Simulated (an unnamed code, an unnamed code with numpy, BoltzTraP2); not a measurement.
# Carriers in KLuS2 (invented, CuAu-ordered zincblende type), part 3 of 3

Aim: where do the bands of KLuS2 (invented, CuAu-ordered zincblende type) have their extrema, how heavy are electrons and holes, and what Seebeck coefficient follows?

unnamed code; DFT PBEsol, scalar-relativistic, plane waves, PAW.

So far, gap on the ground-state mesh (eV): step 2 (a first look on a coarse mesh) 1.89; step 3 (rough relaxation) 2.92; step 5 (tighter thresholds) 2.91; step 7 (effective masses) 2.92.

**8. Boltzmann transport at constant relaxation time**

Boltzmann transport with one relaxation time: doping only moves the chemical potential, and τ drops out of the Seebeck and Hall coefficients.

This step: DFT PBEsol, scalar-relativistic, plane waves, PAW (unnamed code with numpy post-processing).

This step gave:

| Item | Value |
| --- | --- |
| hole density-of-states mass at 300 K | 7.25 m_e, all valleys |
| electron density-of-states mass at 300 K | 0.474 m_e, all valleys; rough where light |
| gap used | 2.915 eV |

Rigid bands, constant relaxation time; rows that the mesh does not resolve are left out; y agrees with x. Transport, by row, the first 40 of 48 rows:

```tsv
T (K)	doping (cm^-3, + holes)	mu - E_VBM (eV)	S x (uV/K)	S z (uV/K)	sigma/tau x (1/(Ω m s))	sigma/tau z (1/(Ω m s))	kappa_e/tau x (W/(m K s))	kappa_e/tau z (W/(m K s))	S² sigma/tau x (W/(m K² s))	S² sigma/tau z (W/(m K² s))	R_H, B along z (cm³/C)	Lorenz number (1e-8 V²/K²)	conductivity mass (m_e)	minority/majority carriers	mean S with tau ~ 1/DOS (uV/K)
300	-1.00e21	3.158	-79.9	-39.2	3.41e19	6.37e18	2.20e14	4.42e13	2.17e11	9.79e9	-0.00725	2.16	1.13	4.40e-54	-24.8
300	-3.00e20	3.088	-124.6	-56.7	1.24e19	4.04e18	9.77e13	2.73e13	1.92e11	1.30e10	-0.025	2.58	0.881	2.20e-52	49.1
300	-1.00e20	3.036	-129.2	-79.7	5.35e18	2.50e18	5.16e13	1.62e13	8.94e10	1.59e10	-0.07	3.02	0.64	4.90e-51	-9.6
300	-3.00e19	2.975	-154	-132.8	1.93e18	1.04e18	1.64e13	6.31e12	4.58e10	1.84e10	-0.216	2.66	0.517	1.70e-49	-82.6
300	-1.00e19	2.93	-220.8	-207.7	6.77e17	3.77e17	5.07e12	2.15e12	3.30e10	1.63e10	-0.637	2.37	0.489	2.90e-48	-158
300	-3.00e18	2.892	-314.5	-303.6	2.07e17	1.16e17	1.46e12	6.43e11	2.04e10	1.07e10	-2.11	2.25	0.479	4.20e-47	-253
300	-1.00e18	2.862	-406.3	-396	6.92e16	3.90e16	4.81e11	2.14e11	1.14e10	6.11e9	-6.32	2.21	0.477	4.10e-46	-344.9
300	-1.00e17	2.801	-603.5	-593.3	6.94e15	3.91e15	4.78e10	2.13e10	2.53e9	1.38e9	-63.2	2.19	0.475	4.30e-44	-542
300	1.00e17	0.2197	941	878.4	1.27e15	8.63e13	5.95e9	3.54e8	1.12e9	66600000	79.7	1.56	3.23	4.30e-44	898.2
300	1.00e18	0.1601	742.6	680	1.27e16	8.62e14	5.95e10	3.54e9	6.98e9	3.99e8	7.97	1.56	3.23	4.30e-46	699.8
300	3.00e18	0.1317	647.9	585.4	3.80e16	2.58e15	1.79e11	1.06e10	1.59e10	8.85e8	2.66	1.56	3.23	4.70e-47	605.2
300	1.00e19	0.1004	544.2	481.8	1.27e17	8.58e15	5.96e11	3.54e10	3.75e10	1.99e9	0.796	1.56	3.23	4.30e-48	501.6
300	3.00e19	0.0717	449.8	387.6	3.80e17	2.55e16	1.79e12	1.06e11	7.68e10	3.83e9	0.265	1.57	3.23	4.70e-49	407.5
300	1.00e20	0.0393	346.7	285.4	1.26e18	8.18e16	5.98e12	3.55e11	1.52e11	6.67e9	0.0792	1.58	3.24	4.00e-50	305.8
300	3.00e20	0.0074	254	195.8	3.76e18	2.22e17	1.81e13	1.08e12	2.43e11	8.52e9	0.0261	1.61	3.28	3.90e-51	216.3
300	1.00e21	-0.0356	156.8	113.3	1.22e19	5.56e17	6.19e13	3.67e12	2.99e11	7.15e9	0.00765	1.71	3.4	2.20e-52	126.8
600	-1.00e21	3.144	-129.7	-74.9	3.40e19	5.98e18	4.01e14	7.15e13	5.71e11	3.35e10	-0.00712	1.97	1.14	5.40e-27	-25.2
600	-3.00e20	3.046	-197.6	-119.4	1.15e19	3.09e18	1.58e14	3.52e13	4.48e11	4.40e10	-0.0248	2.25	0.973	1.20e-25	-27
600	-1.00e20	2.974	-254	-174	4.30e18	1.48e18	6.96e13	1.61e13	2.78e11	4.49e10	-0.0744	2.57	0.838	1.50e-24	-90.1
600	-3.00e19	2.902	-329.6	-254.4	1.40e18	5.46e17	2.44e13	5.74e12	1.52e11	3.53e10	-0.246	2.72	0.759	1.90e-23	-177.2
600	-1.00e19	2.841	-413.1	-340.5	4.81e17	1.96e17	8.57e12	2.02e12	8.21e10	2.27e10	-0.732	2.76	0.73	1.90e-22	-265.6
600	-3.00e18	2.778	-512.4	-441	1.46e17	6.03e16	2.62e12	6.20e11	3.84e10	1.17e10	-2.43	2.77	0.72	2.10e-21	-366.9
600	-1.00e18	2.72	-605.8	-534.7	4.89e16	2.02e16	8.78e11	2.08e11	1.79e10	5.79e9	-7.3	2.77	0.717	1.90e-20	-460.8
600	-1.00e17	2.601	-803.6	-732.7	4.89e15	2.03e15	8.80e10	2.08e10	3.16e9	1.09e9	-72.9	2.78	0.715	2.00e-18	-658.9
600	1.00e17	0.493	1005	1028	1.10e15	5.90e13	7.62e9	1.04e9	1.11e9	62400000	82	1.21	3.76	2.00e-18	983.5
600	1.00e18	0.3739	806.2	829.8	1.10e16	5.90e14	7.62e10	1.04e10	7.12e9	4.06e8	8.2	1.21	3.76	2.00e-20	785.1
600	3.00e18	0.3171	711.5	735.2	3.29e16	1.77e15	2.29e11	3.12e10	1.66e10	9.56e8	2.73	1.21	3.76	2.20e-21	690.4
600	1.00e19	0.2547	607.8	631.7	1.10e17	5.89e15	7.62e11	1.04e11	4.05e10	2.35e9	0.82	1.21	3.76	2.00e-22	586.8
600	3.00e19	0.1977	513.1	537.6	3.28e17	1.76e16	2.29e12	3.12e11	8.65e10	5.10e9	0.273	1.21	3.76	2.20e-23	492.2
600	1.00e20	0.1345	409.5	435.8	1.09e18	5.83e16	7.62e12	1.04e12	1.83e11	1.11e10	0.082	1.21	3.77	1.90e-24	389.1
600	3.00e20	0.075	315	346.6	3.25e18	1.71e17	2.28e13	3.11e12	3.22e11	2.06e10	0.0274	1.22	3.8	2.00e-25	296
600	1.00e21	0.0035	212	261.6	1.05e19	5.43e17	7.58e13	1.02e13	4.73e11	3.72e10	0.00827	1.25	3.92	1.50e-26	197.7
900	-1.00e21	3.119	-164.1	-104.1	3.34e19	5.38e18	5.41e14	8.08e13	8.99e11	5.83e10	-0.00699	1.79	1.17	8.20e-18	-54.7
900	-3.00e20	2.993	-248.4	-171.2	1.08e19	2.36e18	1.89e14	3.41e13	6.65e11	6.92e10	-0.0242	1.91	1.06	1.40e-16	-90.5
900	-1.00e20	2.897	-328.6	-245.5	3.78e18	9.66e17	7.16e13	1.36e13	4.08e11	5.82e10	-0.0738	2.04	0.993	1.50e-15	-163.3
900	-3.00e19	2.799	-424.2	-339.4	1.16e18	3.19e17	2.30e13	4.42e12	2.09e11	3.68e10	-0.247	2.12	0.958	1.70e-14	-258.2
900	-1.00e19	2.712	-516	-430.9	3.92e17	1.10e17	7.84e12	1.51e12	1.04e11	2.04e10	-0.742	2.14	0.947	1.60e-13	-350.1
900	-3.00e18	2.618	-618.7	-533.4	1.18e17	3.33e16	2.37e12	4.59e11	4.51e10	9.48e9	-2.48	2.15	0.943	1.80e-12	-452.9
900	-1.00e18	2.533	-713.1	-627.8	3.93e16	1.12e16	7.93e11	1.53e11	2.00e10	4.39e9	-7.43	2.15	0.942	1.60e-11	-547.2
900	-1.00e17	2.354	-911.4	-826	3.93e15	1.12e15	7.94e10	1.53e10	3.27e9	7.62e8	-74.3	2.15	0.941	1.60e-9	-745.5
```

Mean of the diagonal. The Seebeck coefficient by p-type doping:

```tsv
p-type doping (cm^-3)	300 K (μV/K)	600 K (μV/K)	900 K (μV/K)
1.0e17	920	1012	1056
1.0e18	722	814	858
3.0e18	627	719	763
1.0e19	523	616	660
3.0e19	429	521	565
1.0e20	326	418	461
3.0e20	235	326	367
1.0e21	142	228	265
```

The density of states has structure finer than the step of the table below, so its rows give means over 0.2 eV, whole bins alone (the curve runs from -1.5 to 4.4 eV). Peaks (eV: height): -1.38: 11.8, -1.26: 14.8, -1.14: 16.8, -0.68: 9.41, -0.28: 7.51, -0.14: 8.28, 4.00: 5.57.

Table of density of states by energy, zero at the valence-band maximum; means over each step:

energy (eV), density of states (states/eV/cell) and a bar:
```
     -1.4        8.5 ####################
     -1.2       12.9 ##############################
     -1.0        2.3 #####
     -0.8        4.8 ###########
     -0.6        4.9 ###########
     -0.4        3.6 ########
     -0.2        6.1 ##############
      0.0        1.8 ####
      0.2        0.0 
      0.4        0.0 
      0.6        0.0 
      0.8        0.0 
      1.0        0.0 
      1.2        0.0 
      1.4        0.0 
      1.6        0.0 
      1.8        0.0 
      2.0        0.0 
      2.2        0.0 
      2.4        0.0 
      2.6        0.0 
      2.8        0.0 
      3.0        0.1 
      3.2        1.7 ####
      3.4        1.9 ####
      3.6        2.2 #####
      3.8        3.4 ########
      4.0        4.6 ###########
      4.2        4.0 #########
```

Settings: bands on 14×14×8 points, 1170 star functions (5 a point), sums on 81×81×48; no shift of the gap.

The thermal density-of-states mass of electrons, 0.47 mₑ, agrees with 0.46 mₑ from the curvature and the valley count.

**9. The same bands in BoltzTraP2**

BoltzTraP2 reads the same dense bands, as an independent check.

This step: DFT PBEsol, scalar-relativistic, plane waves, PAW; rigid bands, constant relaxation time (BoltzTraP2 26.3.1).

Run with:

```console
$ btp2 -vv -n 2 interpolate -m 10 -e -0.12 -E 0.12 boltztrap.boltztrap
$ btp2 -vv -n 2 integrate interpolation.bt2 200:900:200
```

Numbers of over 12 decimals in the logs are rounded to 6 here.

Log:

```text
[... loader messages cut ...]
INFO    │ successfully loaded a VASP calculation
INFO    │ Fermi energy: 0.197201
INFO    │ Number of independent second-order linear response tensors: 2
INFO    │ Nvalence (before BANDANA) = 46.0
INFO    │ BANDANA output
INFO    │ 18 0.074891 0.096710 True
INFO    │ 19 0.091669 0.101851 True
INFO    │ 20 0.098278 0.121532 True
INFO    │ 21 0.110132 0.143636 True
INFO    │ 22 0.122425 0.143636 True
INFO    │ 23 0.250765 0.306894 True
INFO    │ 24 0.257139 0.322834 True
INFO    │ 25 0.293994 0.327577 True
INFO    │ Nvalence (after BANDANA chops off low and high lying bands) = 10.0
INFO    │ there are 180 irreducible k points in the input
INFO    │ 1800 irreducible k points have been requested
INFO    │ 16 unique rotations
INFO    │ 28800 total k points in the sphere
INFO    │ 2114 irreducible k points have been generated
INFO    │ the interpolation took 0.222 s
INFO    │ about to save the results to <dir>
INFO    │ saving the results took 0.107 s
INFO    │ successfully loaded a BT2 calculation
INFO    │ Fermi energy: 0.197201
INFO    │ sucessfully loaded interpolation.bt2
INFO    │ rebuilding the bands took 0.519 s
INFO    │ computing the DOS took 0.239 s
INFO    │ smoothing the DOS took 0.000768 s
INFO    │ Temperatures: [200. 400. 600. 800.]
INFO    │ Fermi level from DFT: 0.197201
INFO    │ Refined Fermi level: 0.197172
INFO    │ Intrinsic chemical potential for each T: [0.19717171 0.19717171 0.19717171 0.19717171]
INFO    │ Chemical potentials: [0.09821733 0.09853399 0.09885064 0.0991673  0.09948395 0.0998006
INFO    │  ...
INFO    │ computing the FD moments took 0.255 s
INFO    │ trace output file: interpolation.trace
INFO    │ conductivity/seebeck output file: interpolation.condtens
INFO    │ Hall coefficient output file: interpolation.halltens
INFO    │ JSON output file: interpolation.btj
```

Elapsed: 5.3 s, on 2 threads of Intel Xeon Platinum 8488C (Sapphire Rapids), shared host; peak memory 0.73 GiB.

Resolved: 1.6 or more steps of the interpolation mesh to the thermal or Fermi wavevector, and some 400 points in the thermal shell; interpolated between the rows of .condtens and .halltens to the stated doping; y agrees with x. Transport, by row, the first 40 of 48 rows:

```tsv
T (K)	doping (cm^-3, + holes)	mu - E_VBM (eV)	S x (uV/K)	S z (uV/K)	sigma/tau x (1/(Ω m s))	sigma/tau z (1/(Ω m s))	kappa_e/tau x (W/(m K s))	kappa_e/tau z (W/(m K s))	R_H xyz, B along z (cm³/C)	resolved by the mesh
200	-1.00e21	3.159	-59.7	-27.9	3.40e19	6.47e18	1.51e14	3.05e13	-0.0073	yes
200	-3.00e20	3.098	-93.7	-34.1	1.29e19	4.36e18	6.55e13	2.03e13	-0.0246	yes
200	-1.00e20	3.054	-83	-51.5	5.82e18	2.97e18	3.67e13	1.33e13	-0.0668	no
200	-3.00e19	2.987	-97.7	-88.5	2.01e18	1.17e18	1.01e13	5.12e12	-0.214	no
200	-1.00e19	2.944	-160.1	-158.4	6.93e17	4.04e17	2.94e12	1.61e12	-0.639	no
200	-1.00e18	2.892	-338.8	-338	7.02e16	4.08e16	2.77e11	1.59e11	-6.41	no
200	1.00e18	0.0959	697.3	627.8	1.31e16	1.23e15	4.48e10	2.68e9	8.37	yes
200	1.00e19	0.056	499.2	429.7	1.31e17	1.22e16	4.49e11	2.69e10	0.835	yes
200	3.00e19	0.0366	405	335.7	3.93e17	3.58e16	1.35e12	8.04e10	0.278	yes
200	1.00e20	0.0143	303	234.1	1.31e18	1.13e17	4.52e12	2.65e11	0.0823	yes
200	3.00e20	-0.0089	212.6	145.5	3.92e18	2.88e17	1.38e13	7.74e11	0.0267	yes
200	1.00e21	-0.0437	121.3	65.9	1.27e19	6.23e17	4.80e13	2.39e12	0.00761	yes
400	-1.00e21	3.154	-98.4	-52.5	3.41e19	6.32e18	2.84e14	5.58e13	-0.00724	yes
400	-3.00e20	3.075	-151.3	-78.8	1.21e19	3.71e18	1.22e14	3.16e13	-0.0249	yes
400	-1.00e20	3.017	-178.1	-113.8	4.92e18	2.08e18	6.07e13	1.69e13	-0.0722	yes
400	-3.00e19	2.956	-222.4	-176.1	1.71e18	8.51e17	2.15e13	6.56e12	-0.23	no
400	-1.00e19	2.908	-292.2	-254.9	6.01e17	3.14e17	7.30e12	2.33e12	-0.679	yes
400	-1.00e18	2.823	-478.1	-445.2	6.16e16	3.28e16	7.26e11	2.39e11	-6.74	yes
400	1.00e18	0.2287	771.7	729.4	1.21e16	6.88e14	6.87e10	5.52e9	7.91	yes
400	1.00e19	0.1492	573.3	531.5	1.21e17	6.86e15	6.89e11	5.58e10	0.791	yes
400	3.00e19	0.111	478.8	437.4	3.63e17	2.04e16	2.07e12	1.68e11	0.263	yes
400	1.00e20	0.0684	375.4	335.6	1.21e18	6.65e16	6.90e12	5.61e11	0.0788	yes
400	3.00e20	0.0275	281.8	247	3.59e18	1.87e17	2.08e13	1.70e12	0.0261	yes
400	1.00e21	-0.0247	181.7	166.2	1.16e19	5.20e17	6.98e13	5.86e12	0.00775	yes
600	-1.00e21	3.144	-129.4	-75.3	3.39e19	6.01e18	4.01e14	7.12e13	-0.00715	yes
600	-3.00e20	3.046	-197.7	-120.5	1.15e19	3.08e18	1.57e14	3.51e13	-0.0248	yes
600	-1.00e20	2.974	-255.3	-175.3	4.29e18	1.47e18	6.85e13	1.61e13	-0.0745	yes
600	-3.00e19	2.902	-331.6	-255.6	1.39e18	5.41e17	2.41e13	5.73e12	-0.246	yes
600	-1.00e19	2.841	-415.2	-341.6	4.77e17	1.94e17	8.45e12	2.02e12	-0.736	yes
600	-1.00e18	2.72	-607.9	-535.7	4.84e16	2.01e16	8.65e11	2.08e11	-7.34	yes
600	1.00e18	0.3739	806.1	829.6	1.10e16	5.89e14	7.59e10	1.03e10	8.21	yes
600	1.00e19	0.2548	607.7	631.7	1.10e17	5.89e15	7.61e11	1.04e11	0.821	yes
600	3.00e19	0.1977	513.1	537.6	3.29e17	1.76e16	2.28e12	3.12e11	0.274	yes
600	1.00e20	0.1345	409.4	435.8	1.09e18	5.83e16	7.62e12	1.04e12	0.0821	yes
600	3.00e20	0.075	314.9	346.7	3.25e18	1.71e17	2.28e13	3.11e12	0.0274	yes
600	1.00e21	0.0035	211.9	261.7	1.05e19	5.43e17	7.58e13	1.02e13	0.00828	yes
800	-1.00e21	3.128	-153.7	-95.2	3.36e19	5.61e18	5.00e14	7.85e13	-0.00705	yes
800	-3.00e20	3.011	-233.8	-156.4	1.10e19	2.57e18	1.79e14	3.47e13	-0.0245	yes
800	-1.00e20	2.924	-309.2	-225.8	3.90e18	1.09e18	7.03e13	1.43e13	-0.0744	yes
800	-3.00e19	2.835	-401.1	-316.6	1.21e18	3.70e17	2.31e13	4.77e12	-0.249	yes
```

Where its mesh resolves the carriers it lies within 2 µV/K of the own sums, in the mean over directions.

**10. Results**

| Item | Value |
| --- | --- |
| gap | 2.915 eV, direct |
| valence-band maximum | Γ |
| conduction-band minimum | Γ |
| electron masses (mₑ) | 0.386, 0.386, 0.647 |
| hole masses along [100], from the top branch down (mₑ) | 6.87, 0.543 |
| hole masses along [001], from the top branch down (mₑ) | 9.28, 9.28 |
| Seebeck coefficient at 300 K, n-type 1e19 cm⁻³ (x, y, z) | -221, -221, -208 µV/K |
| Seebeck coefficient at 300 K, p-type 1e19 cm⁻³ (x, y, z) | 544, 544, 482 µV/K |

In words: KLuS2 (invented, CuAu-ordered zincblende type) has a direct gap of 2.92 eV at this level, from Γ to Γ, with conductivity masses of 0.45 mₑ (from the curvature) for electrons and 3.2 mₑ (thermal average) for holes. The conduction valley is anisotropic: its heaviest mass is 1.7 times its lightest. A second conduction valley lies only 0.174 eV higher and fills at high doping or temperature. The valence top is 2-fold degenerate, so holes have several branches whose masses depend on direction. At 1e20 cm⁻³ and 300 K the power factor over τ is larger for holes, by a factor of 1.6; equal relaxation times are assumed, which favours heavy bands. BoltzTraP2 and the finer own interpolation differ by 0 µV/K in the median over 12 shared points, 2 at most. Between 1e17 and 1e18 cm⁻³ the Seebeck coefficient of holes falls by 198 µV/K, the (k/e) ln 10 = 198 µV/K a decade of a non-degenerate gas. At 300 K and 1e18 cm⁻³ the holes give a Lorenz number of 1.56e-8 V²/K², against 1.86e-8 for one parabolic band: bands that are flat along one direction or narrow against kT pull it down (1.49e-8 in two dimensions). At 300 K and 1e18 cm⁻³ the electrons give a Lorenz number of 2.21e-8 V²/K², against 1.86e-8 for one parabolic band: non-parabolic or further bands raise it, and so does an edge that the interpolation resolves poorly, so the value is rough. Semilocal functionals usually give gaps that are too small, and light masses that are too light along with them. Spin–orbit coupling is left out, which can shift and split bands of the heavier elements. The structure was built on a prototype and is not known to exist; its stability against other structures was not tested.

[Launcher and loader lines and one remark on files are left out of these logs.]

[Logs are printed without paths, hosts, clocks, repeated set-up lines and the standing remarks that a program may print on its own settings, such as how far it seeks lower states.]

[Hosts, paths, dates, database ids (printed as entryN), source tags and the programs' standing remarks are cut or masked in the printed files.]
